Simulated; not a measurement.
**What other settings do to the phonons of SbAs (model cell, started as zinc blende)**

Which inputs matter for the phonons of SbAs (model cell, started as zinc blende), and which break the run?

Main program and level: unnamed code; DFT PBEsol, scalar-relativistic, plane waves, PAW.

The structure was built from a prototype and need not be the compound's stable phase.

## (1) The structure

It takes space group F-43m (No. 216, cubic). Conventional cell: a = 6.428 Å, b = 6.428 Å, c = 6.428 Å, α = 90.00°, β = 90.00°, γ = 90.00°. Sb has 4 As at 2.78 Å nearest. Nearest to As lie 4 Sb at 2.78 Å. Farther neighbours are not listed.

## (2) Linear response at the zone centre

The cell comes from relaxations at this level that are not shown. The zone centre comes first: it holds the modes that light can see, as far as symmetry allows. No field response is asked, since the mesh shows no gap.

The input, input.yaml:

```yaml
crystal:
  lattice:
    - [0.0, 3.2138340659, 3.2138340659]
    - [3.2138340659, 0.0, 3.2138340659]
    - [3.2138340659, 3.2138340659, 0.0]
  atoms:
    - { symbol: Sb, position: [0.0, 0.0, 0.0] }
    - { symbol: As, position: [0.25, 0.25, 0.25] }
kpoints:
  mp_grid: { grid: [12, 12, 12] }
hamiltonian:
  xc: pbesol
scf:
  occupations: { method: methfessel_paxton, width: 0.2 }
output:
  eigenvalues: true
phonons:
  method: dfpt
```

Launch:

```
$ dft run input.yaml --threads 4 --pin off --max-ram 7168MiB --backend cpu --events-out ev --progress --plain --runs-dir out
```

Numbers of over 12 decimals in the logs are rounded to 6 here.

What it wrote:

```text
zone centre: on kpoints.mp_grid the ground state, and the responses unless they are solved on pairs of k-points, stand on 163 of the mesh's 1728 k-points, reduced under 8 symmetry operations, with k and −k counted as one. Each operation leaves every solved displacement unchanged or reverses it
Engine: dft, aarch64-unknown-linux-gnu
Pseudopotentials: kind: paw
Pseudopotential: Sb, paw, valence charge 15, recommended cutoff 420 eV (normal), Sb.paw
Pseudopotential: As, paw, valence charge 15, recommended cutoff 420 eV (normal), As.paw
Functional definition: PBEsol
  exchange = pbesol_x
  correlation = pbesol_c
Crystal: 2 atoms, lattice volume = 66.390 Å³
Basis set: ecut = 420 eV, 1291 PW (Γ), exchange–correlation on 64×64×64 points (8 copies of the dense FFT grid, shifted against one another)
Bands: 19, of which v1, the nominal top of the filled ones, is band 15 counted from 1 (14 counted from 0)
Symmetry: 24 space group operations
k-points: 163 of 1728 (irreducible under 8 space group operations, time reversal used)
Non-local potential: Sb, projectors of the file, l = 0: 2, l = 1: 2, l = 2: 2, l = 3: 2
Non-local potential: As, projectors of the file, l = 0: 2, l = 1: 2, l = 2: 3, l = 3: 1
PAW form: soft (Blöchl's): semilocal exchange-correlation on the pseudo side does not see the compensation charge
PAW frozen core: Sb, regenerated for the run's functional, and the local potential with it (the file was generated under x = pbe(κ = 0.804, μ = 0.219515), c = pbe(β = 0.066725))
PAW frozen core: As, regenerated for the run's functional, and the local potential with it (the file was generated under x = pbe(κ = 0.804, μ = 0.219515), c = pbe(β = 0.066725))
PAW one-centre angular grid: Sb, 590 points (default); XC on 64 Gauss nodes
PAW one-centre angular grid: As, 590 points (default); XC on 64 Gauss nodes
Initial density: superposition of atomic densities (neutral atoms: chi_scale 0, normalization atom), corrected by the library's trained network
Initial wavefunctions: pseudopotential atomic-orbital guess
Functional: x = pbesol(κ = 0.804, μ = 0.123457), c = pbesol(β = 0.046)
SCF iter   1: F=—  HF=-11220.374723 eV  |F-HF|=—  |Δ(HF+E_count)|=         —  Δρ=2.06e-3  dr2=3.73e-3  ethr=1.77e-3  ⟨swp⟩=5.3  Hψ=14729  notcnv=0
preconditioner: auto → Kerker (q_TF=auto, 2.390 Å⁻¹)  [metal: Δε(μ)=0.113 eV  Ē_g=8.763 eV  σ=0.200 eV  W_gap=0.45  n_scr=14 (ndim 8)  ℏωp=14.4 eV  f_vac=0.108  D(μ)=0.90/eV (n_scr^D=0)]
SCF iter   2: F=—  HF=-11220.372894 eV  |F-HF|=—  |Δ(HF+E_count)|=   1.83e-3  S|Δr|=    0.00e0  Δρ=1.19e-3  dr2=1.01e-3  ethr=1.24e-5  ⟨swp⟩=2.4  Hψ=6837  notcnv=0
SCF iter   3: F=—  HF=-11220.372831 eV  |F-HF|=—  |Δ(HF+E_count)|=   6.29e-5  S|Δr|=    0.00e0  Δρ=3.33e-4  dr2=1.57e-4  ethr=3.35e-6  ⟨swp⟩=2.0  Hψ=4573  notcnv=0
SCF iter   4: F=—  HF=-11220.372835 eV  |F-HF|=—  |Δ(HF+E_count)|=   4.30e-6  S|Δr|=    0.00e0  Δρ=1.78e-4  dr2=5.09e-5  ethr=5.24e-7  ⟨swp⟩=1.4  Hψ=3169  notcnv=0
SCF iter   5: F=—  HF=-11220.372846 eV  |F-HF|=—  |Δ(HF+E_count)|=   1.02e-5  S|Δr|=    0.00e0  Δρ=5.85e-5  dr2=5.39e-6  ethr=1.70e-7  ⟨swp⟩=2.0  Hψ=3605  notcnv=0
SCF iter   6: F=—  HF=-11220.372850 eV  |F-HF|=—  |Δ(HF+E_count)|=   4.61e-6  S|Δr|=    0.00e0  Δρ=2.60e-5  dr2=3.38e-7  ethr=1.80e-8  ⟨swp⟩=2.0  Hψ=5558  notcnv=0
SCF iter   7: F=—  HF=-11220.372850 eV  |F-HF|=—  |Δ(HF+E_count)|=   3.46e-7  S|Δr|=    0.00e0  Δρ=1.30e-5  dr2=8.66e-8  ethr=1.13e-9  ⟨swp⟩=2.0  Hψ=5558  notcnv=0
SCF iter   8: F=—  HF=-11220.372850 eV  |F-HF|=—  |Δ(HF+E_count)|=   1.89e-7  S|Δr|=    0.00e0  Δρ=2.30e-6  dr2=2.87e-9  ethr=2.89e-10  ⟨swp⟩=3.0  Hψ=4812  notcnv=0
SCF iter   9: F=—  HF=-11220.372850 eV  |F-HF|=—  |Δ(HF+E_count)|=   2.96e-9  S|Δr|=    0.00e0  Δρ=4.70e-7  dr2=1.65e-10  ethr=9.58e-12  ⟨swp⟩=2.0  Hψ=5594  notcnv=0
SCF iter  10: F=—  HF=-11220.372850 eV  |F-HF|=—  |Δ(HF+E_count)|=  6.55e-11  S|Δr|=    0.00e0  Δρ=1.33e-7  dr2=2.50e-11  ethr=1.00e-12  ⟨swp⟩=2.0  Hψ=5549  notcnv=0
SCF iter  11: F=-11220.372850 eV  HF=-11220.372850 eV  |F-HF|=1.82e-12  |Δ(HF+E_count)|=  2.55e-11  S|Δr|=    0.00e0  Δρ=5.31e-8  dr2=4.46e-12  ethr=1.00e-12  ⟨swp⟩=5.7  Hψ=12153  notcnv=0
SCF 1 converged in 11 iterations: F = -11220.372850 eV  dr2 = 4.46e-12
  greatest PAW one-centre occupation: 0.999 electrons in one spin orbital (limit 2), on the As atom at site 1 (counted from 0), in its partial waves of l = 2
DFPT response loops at Γ: preconditioner auto → Kerker (q_TF=auto, 2.390 Å⁻¹) (partly filled bands, converged f_vac=0.104); β = 1.00, the filter's whole step (`scf.mixing.beta` (0.50) is not read by the response loops under this deck's `scf.mixing.preconditioner`; to damp them name `kerker` or `kerker_dos`, under which they read `scf.mixing.beta`, and type it under 1.00, their step now; both keys bind the ground state too); Broyden in place of MSR1
SCF converged after 11 iterations
Stability not checked: this state was not tested for a lower state beside it, because cold or Methfessel-Paxton smearing, or corrected tetrahedra, fill the levels in a way that the test cannot read (fill_not_monotonic; see scf.lower_state_search)
Free energy (F): -11220.372850 eV
Harris-Foulkes:  -11220.372850 eV  (|F-HF|=1.82e-12)
Internal energy: -11220.374364 eV  (E = F + TS)
E sigma→0 (E₀):  -11220.373229 eV
Entropy (-TS):   0.001514 eV (0.757 meV/atom)
Fermi energy:    6.865270 eV
--- Per-component energies (eV) ---
  E_band       = -499.035802
  E_kinetic    = 308.669761
  E_local      = -3939.389810  (includes V_loc(G=0)·N_el)
  E_nonlocal   = -305.424064
  E_hartree    = 1935.475589
  E_xc         = -215.232565
  E_vxc        = -174.438740  (∫ρ·V_xc dr)
  E_paw        = -6290.510665  (= ΣΔE_a)
  E_vpaw       = -259.404162  (= ΣTr[D̂ρ^β])
  E_aug_tail   = 0.000006  (compensation charges beyond the density's cutoff)
  E_ewald      = -2715.260902
  E_core_change = 1.298286  (= ΣΔE_core)
  E_smearing   = 0.001514  (= −TS)
  E_closure    = -0.000000  (closes the sum)
  Σ components = -11220.372850   (vs F -11220.372850, Δ=0.00e0)
--- Band table (eV; the first three rows and the last of 163) ---
  k-point 0: bands = [... 11 lower, 1.4607, 4.9267, 4.9267, 4.9267, 7.5660, 7.5660, 7.5660, 11.2326]
  k-point 1: bands = [... 11 lower, 1.1930, 4.8392, 4.8392, 4.9665, 7.6830, 7.6931, 7.6931, 11.5370]
  k-point 2: bands = [... 11 lower, 0.5469, 4.6338, 4.6338, 4.9441, 7.9947, 7.9947, 8.1350, 12.2410]
  k-point 162: bands = [... 11 lower, -2.6560, 2.6533, 2.6742, 7.8304, 7.9965, 9.3453, 10.1181, 13.1740]
--- Phonons (Γ-DFPT): 2 representative perturbations + reference, on 163 of 1728 k-points (Σ response iterations 6) ---
  k mesh reduced under 8 symmetry operations, with k and −k counted as one. Each operation leaves every solved displacement unchanged or reverses it
  ASR residual: 1.164e-5 → 0.000e0 eV/Å²; symmetrization residual: 8.096e-6 eV/Å²
  ASR residual per site (eV/Å²): 1.16e-5 1.94e-6
  Γ frequencies (cm⁻¹): 0.00 0.00 0.00 174.65 174.65 174.65
  non-analytic LO–TO correction: not included (Born effective charges unavailable; polar crystals: no LO–TO splitting at Γ)
```

Elapsed: 15 s, on 4 threads of Arm Neoverse V2, shared host; peak memory 0.89 GiB.

In the SCF lines HF is the Harris–Foulkes energy and dr2 the Hartree energy of the density residual, in eV; the loop may stop once dr2 is under the threshold and the program's other checks hold. Hψ counts applications of the Hamiltonian.

This step gave:

```yaml
volume_per_atom: 33.19 Å³
gap_on_the_k_mesh: 0 eV
sum_rule_residual_before_enforcement: 1.16e-5 eV/Å²
point_group: -43m
highest_optical_mode_at_the_zone_centre_no_lo_to_term: 174.7 cm⁻¹
lowest_optical_zone_centre_mode: 174.7 cm⁻¹
```

Patterns of degenerate modes are one choice out of their space. Modes at Γ, with each element's share of the kinetic energy:

| mode | frequency (cm⁻¹) | symmetry | Sb % | As % |
| --- | --- | --- | --- | --- |
| 1 | 0.0 | acoustic | 62 | 38 |
| 2 | 0.0 | acoustic | 62 | 38 |
| 3 | 0.0 | acoustic | 62 | 38 |
| 4 | 174.7 | T2 | 38 | 62 |
| 5 | 174.7 | T2 | 38 | 62 |
| 6 | 174.7 | T2 | 38 | 62 |

Displacements in mode 6 (174.7 cm⁻¹), the largest set to 1:
```
Sb1  0.00 -0.62  0.00
As2  0.00  1.00  0.00
```

Before it was imposed, the acoustic sum rule was missed by 1.2e-5 eV/Å². Small misses are needed for a sound result but don't prove that mesh and cutoff are converged. The lowest optical mode is real, 175 cm⁻¹.

## (3) Response at finite wavevector

Stability and thermal properties need the whole zone. Linear response on a 4×4×4 q mesh gives force constants as far as a supercell of that size would.

Changes to input.yaml since step 2:

```diff
@@ -18 +18,8 @@
   method: dfpt
+  qmesh: [4, 4, 4]
+  temperatures: { t_max: 1000, t_step: 50 }
+  qpath:
+    path:
+      - [[0.0, 0.0, 0.0], [-0.5, -0.5, 0.0], [-0.375, -0.375, 0.25]]
+      - [[-0.375, 0.0, 0.375], [0.0, 0.0, 0.0], [0.0, 0.0, 0.5], [-0.5, -0.25, 0.25], [-0.5, -0.5, 0.0]]
+    npoints: 10
```

What it wrote:

```text
Warning: phonons: the dynamical matrix that this run interpolates holds no multipole term above the dipole-dipole one, and a site of this crystal is no centre of inversion, so its interpolated transverse optical and acoustic branches and sound speeds can stay off near Gamma, and the density of states and the thermodynamics with them. What a run solves at a wave vector of phonons.qpoints, Gamma apart, where the deck admits one, is free of this, and under fd what a larger phonons.supercell samples
[...]
Crystal: 2 atoms, lattice volume = 66.390 Å³
Basis set: ecut = 420 eV, 1291 PW (Γ), exchange–correlation on 64×64×64 points (8 copies of the dense FFT grid, shifted against one another)
Bands: 19, of which v1, the nominal top of the filled ones, is band 15 counted from 1 (14 counted from 0)
Symmetry: 24 space group operations
k-points: 72 of 1728 (time reversal used)
[...]
SCF iter   1: F=—  HF=-11220.374746 eV  |F-HF|=—  |Δ(HF+E_count)|=         —  Δρ=2.06e-3  dr2=3.73e-3  ethr=1.77e-3  ⟨swp⟩=5.3  Hψ=6481  notcnv=0
[...]
SCF iter  11: F=-11220.372850 eV  HF=-11220.372850 eV  |F-HF|=3.64e-12  |Δ(HF+E_count)|=  2.73e-11  S|Δr|=    0.00e0  Δρ=5.27e-8  dr2=4.36e-12  ethr=1.00e-12  ⟨swp⟩=5.7  Hψ=5361  notcnv=0
SCF 1 converged in 11 iterations: F = -11220.372850 eV  dr2 = 4.36e-12
[...]
iter 1 solved again at ethr=1.64e-7 eV; its pass at ethr=3.10e-3 eV (dr2=4.92e-5 eV) is discarded
SCF iter   1: F=—  HF=-11220.372850 eV  |F-HF|=—  |Δ(HF+E_count)|=         —  Δρ=1.01e-6  dr2=2.81e-10  ethr=1.64e-7  ⟨swp⟩=2.9  Hψ=9884  notcnv=0
eigensolver tolerance schedule: the retry pair's looser diagonalisation over-reported the residual by 174943.95 of it (diagonalisation noise at an unbounded share of the residual, at the tolerance the schedule requests for it); recorded, not acted on — ethr = c·dr2/N_el stays at c = 1.0e-1
[...]
SCF iter   2: F=—  HF=-11220.372850 eV  |F-HF|=—  |Δ(HF+E_count)|=   2.79e-7  S|Δr|=    0.00e0  Δρ=5.25e-7  dr2=6.87e-11  ethr=1.00e-12  ⟨swp⟩=3.9  Hψ=3856  notcnv=0
[...]
SCF iter   4: F=-11220.372850 eV  HF=-11220.372850 eV  |F-HF|=1.82e-12  |Δ(HF+E_count)|=  1.09e-11  S|Δr|=    0.00e0  Δρ=1.84e-7  dr2=9.81e-12  ethr=1.00e-12  ⟨swp⟩=1.8  Hψ=3747  notcnv=0
SCF 2 converged in 4 iterations: F = -11220.372850 eV  dr2 = 9.81e-12
phonons: the bands overlap, so this run is a metal and interpolates without the dipole-dipole term. If the crystal is really an insulator or semiconductor, its LO-TO splitting is missing
NSCF: frozen V_eff on 72 k-points
WARN: eigensolver did not converge in 3 slots of this pass, the one above among them; of largest residual over every band (k=15): 1 band(s) unlocked (lowest unlocked band 18, counted from 0; max residual 8.54e-6 eV among the unlocked bands, 8.54e-6 eV over every band); of lowest unlocked band (k=15): band 18
[...]
DFPT response loops at q = (0, 0, 0) (fractional): preconditioner auto → Kerker (q_TF=auto, 2.390 Å⁻¹) (partly filled bands, converged f_vac=0.104); β = 1.00, the filter's whole step (`scf.mixing.beta` (0.50) is not read by the response loops under this deck's `scf.mixing.preconditioner`; to damp them name `kerker` or `kerker_dos`, under which they read `scf.mixing.beta`, and type it under 1.00, their step now; both keys bind the ground state too); Broyden in place of MSR1
[...]
SCF converged after 11 iterations
[...]
Free energy (F): -11220.372850 eV
[...]
Internal energy: -11220.374364 eV  (E = F + TS)
E sigma→0 (E₀):  -11220.373229 eV
Entropy (-TS):   0.001514 eV (0.757 meV/atom)
Fermi energy:    6.865270 eV
[...]
--- Band table (eV; the first three rows and the last of 72) ---
  k-point 0: bands = [... 11 lower, 1.4607, 4.9267, 4.9267, 4.9267, 7.5660, 7.5660, 7.5660, 11.2326]
  k-point 1: bands = [... 11 lower, 1.1930, 4.8392, 4.8392, 4.9665, 7.6830, 7.6931, 7.6931, 11.5370]
  k-point 2: bands = [... 11 lower, 0.5469, 4.6338, 4.6338, 4.9441, 7.9947, 7.9947, 8.1350, 12.2410]
  k-point 71: bands = [... 11 lower, -2.6560, 2.6533, 2.6742, 7.8304, 7.9965, 9.3453, 10.1181, 13.1740]
--- Phonons (Γ-DFPT): 2 representative perturbations + reference (Σ response iterations 6) ---
  ASR residual: 1.183e-5 → 0.000e0 eV/Å²; symmetrization residual: 8.296e-6 eV/Å²
  ASR residual per site (eV/Å²): 1.18e-5 2.32e-6
  Γ frequencies (cm⁻¹): 0.00 0.00 0.00 174.65 174.65 174.65
--- Phonons (arbitrary-q DFPT): 8 irreducible q on the 4×4×4 mesh ---
  q = [0.0000, 0.0000, 0.0000] (star 1, of the zone-centre solve; hermiticity 3.19e-6, symmetrization 2.79e-12): -0.00 -0.00 0.00 174.65 174.65 174.65
  q = [0.0000, 0.0000, 0.2500] (star 8, 2 solved perturbations on 936 of 1728 k-point pairs; hermiticity 7.26e-6, symmetrization 6.37e-12): -29.11 -29.11 36.53 151.91 157.94 157.94
[...]
q = [0.0000, 0.2500, 0.2500] (star 6, 4 solved perturbations in 1608 linear systems a pass and spin channel, the states on 510 of 1728 k-point pairs; hermiticity 1.00e-5, symmetrization 1.51e-12): -48.60 -48.60 59.94 138.44 138.44 145.46
[...]
sum rule: each row above includes the acoustic sum rule's correction from the zone centre's row sums; it moved no ω² by more than (0.16 cm⁻¹)²
  mesh force constants: q→R imaginary residual 1.91e-18; ASR residual 1.183e-5 → 0.000e0 eV/Å²; symmetrization residual 3.109e-15 eV/Å²
  interpolated dispersion: 62 rows × 6 modes
  density of states and harmonic sums: on the 20×20×20 q-mesh, interpolated from the force constants of a 4×4×4 supercell (no non-analytic term)
  largest difference from the sums on the solved wave vectors: F 3.53e-3 eV, S 4.86e-6 and C_V 1.33e-6 eV/K
  zero-point energy: 0.030094 eV/cell   skipped modes (ω ≤ 0): 513, of them read as no rigid motion or as one in doubt: 510 (2.000e0 modes/cell left out, lowest -51.20 cm⁻¹)   left out of the sums: 3.33e-1 of the cell's modes: C_V's classical limit lies that fraction below 3 k_B per atom; for a crystal, a wire or a layer, F and S can be off by more, and a phonons.interpolated_qmesh denser along its periods is the remedy for the sampling
```

It took 6.4 min on 4 threads; peak memory 4.1 GiB; 25 min of CPU time.

This step gave:

- sum-rule residual before enforcement: 1.18e-5 eV/Å²
- lowest frequency on the path: -51.15 cm⁻¹
- highest frequency on the path or at a solved wavevector: 174.7 cm⁻¹
- lowest mode on the q mesh (acoustic modes at Γ apart): -49.33 cm⁻¹

Frequencies (cm⁻¹) solved at each irreducible wavevector; negative means imaginary. Frequencies by wavevector, by row:

| q in reciprocal lattice units | star | mode 1 | mode 2 | mode 3 | mode 4 | mode 5 | mode 6 |
| --- | --- | --- | --- | --- | --- | --- | --- |
| 0 0 0 | 1 | 0 | 0 | 0 | 174.7 | 174.7 | 174.7 |
| 0 0 0.25 | 8 | -29.1 | -29.1 | 36.5 | 151.9 | 157.9 | 157.9 |
| 0 0 -0.5 | 4 | -15.3 | -15.3 | 80.4 | 126.4 | 151.1 | 151.1 |
| 0 0.25 0.25 | 6 | -48.6 | -48.6 | 59.9 | 138.4 | 138.4 | 145.5 |
| 0 0.25 -0.5 | 24 | -40 | -32 | 93.5 | 120.7 | 128.8 | 136.1 |
| 0 0.25 -0.25 | 12 | -49.3 | -27.1 | 84.2 | 137.4 | 138.3 | 143.1 |
| 0 -0.5 -0.5 | 3 | -19 | -19 | 96.3 | 99.2 | 99.2 | 107.3 |
| 0.25 -0.5 -0.25 | 6 | -30.7 | -25.7 | 103.4 | 114.8 | 121 | 123.5 |

Symmetry leaves 8 wavevectors to solve. The lowest mode among them, the acoustic zeros apart, lies at q = (0, 0.25, -0.25) and is imaginary, 49.3i cm⁻¹, so the energy falls along it.

(Part 1 of 2 ends here.)

[Logs are printed without paths, hosts, clocks, repeated set-up lines and the standing remarks that a program may print on its own settings, such as how far it seeks lower states.]

[Hosts, paths, dates, database ids (printed as entryN), source tags and the programs' standing remarks are cut or masked in the printed files.]
